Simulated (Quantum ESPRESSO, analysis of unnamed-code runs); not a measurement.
**V_Si-V_C (Si site 2) axial in SiC (P6_3mc): configuration coordinates (+1/0) (Quantum ESPRESSO)**

How strongly does a change of charge (+1/0) at V_Si-V_C (Si site 2) axial couple to the lattice of SiC (P6_3mc)? Model: a cell of 96 host atoms with 1 Si and 1 C taken out.

Calculated with Quantum ESPRESSO 7.5; Quantum ESPRESSO plane-wave DFT, PBE, GBRV 1.5 PBE potentials; two charge states of a defect supercell and the line between their minima.

## Step 1: Set-up

The cell holds 94 atoms: 47 Si and 47 C. Its edges and angles: a = 10.714 Å, b = 10.714 Å, c = 10.126 Å, α = 90.0°, β = 90.0°, γ = 120.0°. It derives from SiC. Nearest the centre at fractional (0.667, 0.500, 0.844): Si83 at 2.35 Å, Si81 at 2.38 Å, C87 at 2.39 Å, Si59 at 2.39 Å, C65 at 2.39 Å, C89 at 2.40 Å, Si79 at 3.20 Å, C72 at 3.21 Å. The cell carries charge +1.

The host's cell was relaxed beforehand at this level; the supercell's shortest repeat is 10.1 Å, and it is sampled at the zone centre.

## Step 2: Relaxation at charge +1

Each charge is relaxed from slightly displaced atoms, without symmetry and at a held total moment; a net charge is offset by a uniform background.

pw.in

```
&CONTROL
  calculation = 'relax'
  prefix = 'pwscf'
  outdir = './tmp'
  pseudo_dir = './pseudo'
  tprnfor = .true.
  disk_io = 'low'
  nstep = 90
  forc_conv_thr = 0.00047
  etot_conv_thr = 0.0001
/
&SYSTEM
  ibrav = 0
  nat = 94
  ntyp = 2
  ecutwfc = 45
  ecutrho = 360
  nbnd = 196
  occupations = 'smearing'
  smearing = 'fd'
  degauss = 0.00073499
  nspin = 2
  starting_magnetization(1) = 0.125
  starting_magnetization(2) = 0.125
  tot_magnetization = 1
  tot_charge = 1
  nosym = .true.
/
&ELECTRONS
  conv_thr = 9d-08
  electron_maxstep = 100
  mixing_beta = 0.3
/
&IONS
  ion_dynamics = 'bfgs'
/
ATOMIC_SPECIES
Si    28.0850 si_pbe_v1.uspp.F.UPF
C     12.0110 c_pbe_v1.2.uspp.F.UPF
CELL_PARAMETERS angstrom
   9.2789680292    5.3572145587    0.0000000000
  -9.2789680292    5.3572145587    0.0000000000
   0.0000000000    0.0000000000   10.1255594707
ATOMIC_POSITIONS crystal
Si     0.0004192325    0.0004172438    0.4994454690
Si     0.1653102889    0.3334166499    0.4983825519
[... 6 atom lines left out ...]
Si     0.3331983322    0.3329449331    0.7461683544
[... 2 atom lines left out ...]
Si     0.3341648050    0.1688056714    0.9986529261
[... 5 atom lines left out ...]
C      0.3324682940    0.1677403487    0.6881542459
[... 5 atom lines left out ...]
C      0.3335966929    0.3348812775    0.9349910973
[... 6 atom lines left out ...]
Si     0.0009162061    0.6676219007    0.7493931987
[... 2 atom lines left out ...]
Si    -0.0020713767    0.5012188528    0.9985160553
[... 5 atom lines left out ...]
C      0.0006674065    0.5020543438    0.6875854719
[... 5 atom lines left out ...]
C      0.0010731768    0.6654092370    0.9375368877
[... 3 atom lines left out ...]
Si     0.6678943930    0.3348101513    0.4998713158
[... 1 atom line left out ...]
Si     0.4994810666    0.3328015353    0.2494525161
[... 2 atom lines left out ...]
Si     0.4991018625    0.1634935889    0.7495877771
[... 1 atom line left out ...]
Si     0.8334144014    0.3334522981    0.7487822074
[... 1 atom line left out ...]
Si     0.6640683611    0.3325265968    1.0018276641
[... 2 atom lines left out ...]
C      0.6662106550    0.3333653085    0.1873312416
[... 2 atom lines left out ...]
C      0.6672508370    0.3323551848    0.6881026847
[... 4 atom lines left out ...]
C      0.4997787107    0.1691752131    0.9364390282
[... 1 atom line left out ...]
C      0.8319908931    0.3354017994    0.9380084204
Si     0.4998552704    0.5002526255    0.4985768092
[... 1 atom line left out ...]
Si     0.8327128850    0.6687030030    0.4997606208
[... 1 atom line left out ...]
Si     0.6646178786    0.6662328924    0.2501862972
Si     0.8331989571    0.5011313501    0.2504001343
Si     0.4996870176    0.6630798902    0.7512120195
Si     0.8332413607    0.8333860216    0.7477488536
Si     0.5006684970    0.5014124275    0.9997270243
Si     0.6663251833    0.8328608209    1.0015595869
Si     0.8302354368    0.6636034818    0.9988239717
C      0.4938567091    0.4970393852    0.1865130099
[... 1 atom line left out ...]
C      0.8341558222    0.6690098524    0.1875318306
C      0.4999639513    0.4998863577    0.6873568243
C      0.6680912434    0.8334559243    0.6876194831
C      0.8332059469    0.6682251385    0.6862862948
[... 1 atom line left out ...]
C      0.6648062401    0.6648181370    0.4404957143
C      0.8338647417    0.4981705762    0.4390880136
C      0.4966471418    0.6627016546    0.9383136067
C      0.8334002529    0.8334994176    0.9363473851
K_POINTS gamma
```

The run is started by

```sh
> OMP_NUM_THREADS=1 mpirun -n 4 pw.x -in pw.in > pw.out
```

What it wrote:

```text
[shortened: banners, details of potentials and solvers, and blank lines are left out]
     gamma-point specific algorithms are used
     one sub-group per band group will be used
     scalapack distributed-memory algorithm (size of sub-group:  2*  2 procs)
     bravais-lattice index     =            0
     lattice parameter (alat)  =      20.2473  a.u.
     unit-cell volume          =    6793.3555 (a.u.)^3
     number of atoms/cell      =           94
     number of atomic types    =            2
     number of electrons       =       375.00 (up: 188.00, down: 187.00)
     number of Kohn-Sham states=          196
     kinetic-energy cutoff     =      45.0000  Ry
     charge density cutoff     =     360.0000  Ry
     scf convergence threshold =      9.0E-08
     mixing beta               =       0.3000
     number of iterations used =            8  plain     mixing
     energy convergence thresh.=      1.0E-04
     force convergence thresh. =      4.7E-04
     Exchange-correlation= SLA  PW   PBE  PBE
                           (   1   4   3   4   0   0   0)
     nstep                     =           90
     crystal axes: (cart. coord. in units of alat)
               a(1) = (   0.866025   0.500000   0.000000 )
               a(2) = (  -0.866025   0.500000   0.000000 )
               a(3) = (   0.000000   0.000000   0.945040 )
     PseudoPot. # 1 for Si read from file:
     si_pbe_v1.uspp.F.UPF
     Pseudo is Ultrasoft + core correction, Zval =  4.0
[...]
PseudoPot. # 2 for C  read from file:
     c_pbe_v1.2.uspp.F.UPF
     Pseudo is Ultrasoft + core correction, Zval =  4.0
     atomic species   valence    mass     pseudopotential
     Si                4.00    28.08500     Si( 1.00)
     C                 4.00    12.01100     C ( 1.00)
     Starting magnetic structure
     atomic species   magnetization
     Si              0.125
     C               0.125
     No symmetry found
     site n.     atom                  positions (alat units)
         1        Si     tau(   1) = (   0.0000017   0.0004182   0.4719957  )
         2        Si     tau(   2) = (  -0.1455844   0.2493635   0.4709912  )
         3        Si     tau(   3) = (   0.1444218   0.2518763   0.4716904  )
         4        Si     tau(   4) = (  -0.2895438   0.1673524   0.2366620  )
[...]
number of k points=     1  Fermi-Dirac smearing, width (Ry)=  0.0007
                       cart. coord. in units 2pi/alat
        k(    1) = (   0.0000000   0.0000000   0.0000000), wk =   1.0000000
     Dense  grid:   391780 G-vectors     FFT dimensions: ( 125, 125, 120)
     Smooth grid:   138611 G-vectors     FFT dimensions: (  90,  90,  81)
     Generating pointlists ...
     new r_m :   0.0706 (alat units)  1.4291 (a.u.) for type    1
     new r_m :   0.0706 (alat units)  1.4291 (a.u.) for type    2
     starting charge     375.9665, renormalised to     375.0000
     Self-consistent Calculation
     iteration #  1     ecut=    45.00 Ry     beta= 0.30
     total energy              =    -990.22330114 Ry
     estimated scf accuracy    <      21.76158340 Ry
     total magnetization       =     1.00 Bohr mag/cell
     absolute magnetization    =     3.15 Bohr mag/cell
     iteration #  2     ecut=    45.00 Ry     beta= 0.30
     total energy              =    -991.55497256 Ry
     estimated scf accuracy    <       3.87528920 Ry
     total magnetization       =     1.00 Bohr mag/cell
[...]
[... 117 further cycles ...]
     iteration #  7     ecut=    45.00 Ry     beta= 0.30
     total energy              =    -992.65236633 Ry
     estimated scf accuracy    <          2.7E-09 Ry
     total magnetization       =     1.00 Bohr mag/cell
     absolute magnetization    =     2.49 Bohr mag/cell
     iteration #  8     ecut=    45.00 Ry     beta= 0.30
     Magnetic moment per site  (integrated on atomic sphere of radius R)
     atom   1 (R=0.071)  charge=  0.8411  magn= -0.0003
     atom   2 (R=0.071)  charge=  0.8415  magn=  0.0003
     atom   3 (R=0.071)  charge=  0.8414  magn=  0.0001
     atom   4 (R=0.071)  charge=  0.8403  magn= -0.0001
[...]
End of self-consistent calculation
 ------ SPIN UP ------------
          k = 0.0000 0.0000 0.0000 ( 17331 PWs)   bands (ev):
    -6.2565  -5.1164  -5.0732  -4.9359  -4.9206  -4.9153  -4.9082  -4.8953
    -4.6007  -3.8508  -3.8204  -3.7986  -3.7936  -3.7911  -3.7901  -3.7842
    -3.7677  -3.7597  -3.7517  -3.5010  -3.3382  -2.9289  -2.9179  -2.7858
    -2.7149  -2.4190  -2.4165  -2.1611  -2.1427  -2.1277  -2.0808  -1.8859
[...]
------ SPIN DOWN ----------
          k = 0.0000 0.0000 0.0000 ( 17331 PWs)   bands (ev):
    -6.2486  -5.1057  -5.0684  -4.9275  -4.9143  -4.9075  -4.8909  -4.8895
    -4.5887  -3.8343  -3.8057  -3.7901  -3.7879  -3.7862  -3.7814  -3.7673
    -3.7641  -3.7505  -3.7309  -3.4858  -3.3155  -2.9191  -2.9007  -2.7655
    -2.6951  -2.4152  -2.4131  -2.1510  -2.1161  -2.1106  -2.0705  -1.8754
[...]
the spin up/dw Fermi energies are     9.7588    9.4761 ev
!    total energy              =    -992.65236633 Ry
     estimated scf accuracy    <          6.4E-10 Ry
     smearing contrib. (-TS)   =      -0.00000000 Ry
     internal energy E=F+TS    =    -992.65236633 Ry
     The total energy is F=E-TS. E is the sum of the following terms:
     one-electron contribution =     215.80547310 Ry
     hartree contribution      =     126.00300362 Ry
     xc contribution           =    -379.28921778 Ry
     ewald contribution        =    -955.17162527 Ry
     total magnetization       =     1.00 Bohr mag/cell
     absolute magnetization    =     2.49 Bohr mag/cell
     convergence has been achieved in   8 iterations
     Forces acting on atoms (cartesian axes, Ry/au):
     atom    1 type  1   force =     0.00047998    0.00006063    0.00000310
     atom    2 type  1   force =    -0.00060296    0.00020541   -0.00011011
     atom    3 type  1   force =    -0.00003637    0.00021492   -0.00000562
     atom    4 type  1   force =    -0.00007105   -0.00015004   -0.00020574
[...]
Total force =     0.003226     Total SCF correction =     0.000020
     Energy error            =      2.7E-05 Ry
     Gradient error          =      6.0E-04 Ry/Bohr
     number of scf cycles    =  11
     number of bfgs steps    =  10
     energy             old  =    -992.6523388945 Ry
     energy             new  =    -992.6523663320 Ry
     CASE: energy            _new < energy            _old
     new trust radius        =       0.0025619027 bohr
     new conv_thr            =       0.0000000009 Ry
ATOMIC_POSITIONS (crystal)
Si              -0.0006465360       -0.0000537907        0.4999472897
Si               0.1669561372        0.3332054211        0.4999563646
Si               0.3325325998        0.1661006889        0.4999095199
Si               0.0000782064        0.3334972200        0.2501983562
[...]
Generating pointlists ...
     Self-consistent Calculation
     iteration #  1     ecut=    45.00 Ry     beta= 0.30
     total energy              =    -992.65237945 Ry
     estimated scf accuracy    <       0.00000775 Ry
     total magnetization       =     1.00 Bohr mag/cell
     absolute magnetization    =     2.49 Bohr mag/cell
     iteration #  2     ecut=    45.00 Ry     beta= 0.30
     total energy              =    -992.65237969 Ry
     estimated scf accuracy    <       0.00000184 Ry
     total magnetization       =     1.00 Bohr mag/cell
[...]
iteration #  7     ecut=    45.00 Ry     beta= 0.30
     total energy              =    -992.65238002 Ry
     estimated scf accuracy    <          1.2E-09 Ry
     total magnetization       =     1.00 Bohr mag/cell
     absolute magnetization    =     2.49 Bohr mag/cell
     iteration #  8     ecut=    45.00 Ry     beta= 0.30
     Magnetic moment per site  (integrated on atomic sphere of radius R)
     atom   1 (R=0.071)  charge=  0.8410  magn= -0.0003
     atom   2 (R=0.071)  charge=  0.8415  magn=  0.0003
     atom   3 (R=0.071)  charge=  0.8415  magn=  0.0001
     atom   4 (R=0.071)  charge=  0.8403  magn= -0.0001
[...]
End of self-consistent calculation
 ------ SPIN UP ------------
          k = 0.0000 0.0000 0.0000 ( 17331 PWs)   bands (ev):
    -6.2566  -5.1162  -5.0734  -4.9362  -4.9209  -4.9156  -4.9084  -4.8953
    -4.6001  -3.8509  -3.8206  -3.7988  -3.7934  -3.7915  -3.7903  -3.7846
    -3.7682  -3.7601  -3.7519  -3.5005  -3.3383  -2.9290  -2.9179  -2.7860
    -2.7151  -2.4192  -2.4168  -2.1613  -2.1426  -2.1271  -2.0810  -1.8860
[...]
------ SPIN DOWN ----------
          k = 0.0000 0.0000 0.0000 ( 17331 PWs)   bands (ev):
    -6.2487  -5.1055  -5.0685  -4.9278  -4.9145  -4.9077  -4.8913  -4.8895
    -4.5882  -3.8345  -3.8057  -3.7903  -3.7883  -3.7866  -3.7813  -3.7677
    -3.7645  -3.7506  -3.7312  -3.4854  -3.3156  -2.9190  -2.9007  -2.7659
    -2.6953  -2.4154  -2.4134  -2.1511  -2.1158  -2.1105  -2.0707  -1.8750
[...]
the spin up/dw Fermi energies are     9.7590    9.4762 ev
!    total energy              =    -992.65238002 Ry
     estimated scf accuracy    <          3.8E-10 Ry
     smearing contrib. (-TS)   =      -0.00000000 Ry
     internal energy E=F+TS    =    -992.65238002 Ry
     The total energy is F=E-TS. E is the sum of the following terms:
     one-electron contribution =     215.78123817 Ry
     hartree contribution      =     126.01500399 Ry
     xc contribution           =    -379.29066382 Ry
     ewald contribution        =    -955.15795836 Ry
     total magnetization       =     1.00 Bohr mag/cell
     absolute magnetization    =     2.49 Bohr mag/cell
     convergence has been achieved in   8 iterations
     Forces acting on atoms (cartesian axes, Ry/au):
     atom    1 type  1   force =     0.00020375   -0.00002654    0.00010066
     atom    2 type  1   force =    -0.00031779    0.00011043   -0.00007408
     atom    3 type  1   force =    -0.00002429    0.00033752   -0.00004431
     atom    4 type  1   force =    -0.00005214   -0.00010124   -0.00019184
[...]
Total force =     0.002340     Total SCF correction =     0.000013
     Energy error            =      1.4E-05 Ry
     Gradient error          =      4.0E-04 Ry/Bohr
     bfgs converged in  12 scf cycles and  11 bfgs steps
     (criteria: energy <  1.0E-04 Ry, force <  4.7E-04 Ry/Bohr)
     End of BFGS Geometry Optimization
     Final energy             =    -992.6523800174 Ry
Begin final coordinates
ATOMIC_POSITIONS (crystal)
Si              -0.0006465360       -0.0000537907        0.4999472897
Si               0.1669561372        0.3332054211        0.4999563646
Si               0.3325325998        0.1661006889        0.4999095199
Si               0.0000782064        0.3334972200        0.2501983562
[...]
End final coordinates
   JOB DONE.
```

The job ended after 26 min (4 MPI ranks of Arm Neoverse V2, shared host; peak memory 2.8 GiB).

Step by step:

```csv
step,energy less that of the first step (eV)
0,0.0000
1,-0.9051
2,-1.1207
3,-1.1951
4,-1.2518
5,-1.2712
6,-1.2816
7,-1.2862
8,-1.2883
9,-1.2891
10,-1.2894
11,-1.2896
```

The atoms that moved most (Å):

```csv
atom,dx,dy,dz,length
C87,-0.139,-0.078,-0.073,0.175
C65,0.119,-0.095,-0.076,0.170
C89,-0.002,0.159,-0.059,0.169
C84,0.037,0.053,0.015,0.067
Si83,-0.006,0.041,0.047,0.063
C93,0.025,0.053,-0.005,0.058
Si35,-0.013,-0.046,0.020,0.052
Si79,-0.022,0.043,-0.017,0.051
```

Levels next to the filling edge at the end (bands from 1, the run's own zero):

```csv
spin,band,energy (eV),filled by count
up,184,8.576,yes
up,185,8.801,yes
up,186,8.886,yes
up,187,8.954,yes
up,188,9.262,yes
up,189,9.999,no
up,190,11.125,no
up,191,11.151,no
up,192,11.358,no
up,193,11.489,no
down,183,8.372,yes
down,184,8.677,yes
down,185,8.891,yes
down,186,8.921,yes
down,187,8.970,yes
down,188,9.920,no
down,189,10.423,no
down,190,11.152,no
down,191,11.153,no
down,192,11.363,no
```

From the first step to the last the energy fell by 1.290 eV, and the largest move was 0.18 Å (C87).

(Continued in part 2 of 2.)

[Logs are printed without paths, hosts, clocks, repeated set-up lines and the standing remarks that a program may print on its own settings, such as how far it seeks lower states.]

[Hosts, paths, dates, database ids (printed as entryN), source tags and the programs' standing remarks are cut or masked in the printed files.]
